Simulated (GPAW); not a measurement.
# Calculated records

Some values are withheld and marked by numbers in brackets.

### 2H-TaSTe monolayer in an electric field

The cell holds 3 atoms: 1 Te, 1 Ta and 1 S. Its edges and angles: a = 3.523 Å, b = 3.523 Å, c = 21.365 Å, α = 90.0°, β = 90.0°, γ = 120.0°. Vacuum lies along c.

| Item | Value |
| --- | --- |
| method | GPAW, PAW setups; slab in vacuum (and 2 further levels or steps) |
| program | GPAW 26.7.0 |
| settings of one run | mode pw, cutoff 400 eV, PBE, k mesh (9, 9), fermi-dirac smearing, smearing width 0.05 eV, nbands 160, dipole on, probe 6.8 Å, vac 9 Å |
| cost | 9 runs, 15 min in all on 1 thread of Arm Neoverse V2, shared host (the runs of this entry) |
| notes | The relaxation of atoms and cell ran in a fully periodic cell without the dipole layer, so the atoms of this polar layer felt a small spurious field. The cell holds an odd number of electrons, so without spin polarisation it must come out metallic and without a moment, whatever its true state. The layer’s cell and atoms come from the relaxation; spin-orbit coupling and temperature are left out. |
| work function, upper and lower face | 5.437 and 4.838 eV |
| dipole along the normal | -0.0359 e Å |
| induced dipole per field | [1] |
| out-of-plane polarisability per area, α/(ε0 A) | 5.63 Å |

Fill in the bracketed values.

[1] induced dipole per field (2H-TaSTe monolayer): 0.334 e Å per V/Å. The field induces 0.334 e Å per V/Å, a polarisable thickness α/(ε0 A) of 5.63 Å beside 3.37 Å between the outermost nuclei. A perfect conductor would give the distance between its two image planes; a dielectric of thickness t gives t(1 - 1/ε).

[Hosts, paths, dates, database ids (printed as entryN), source tags and the programs' standing remarks are cut or masked in the printed files.]
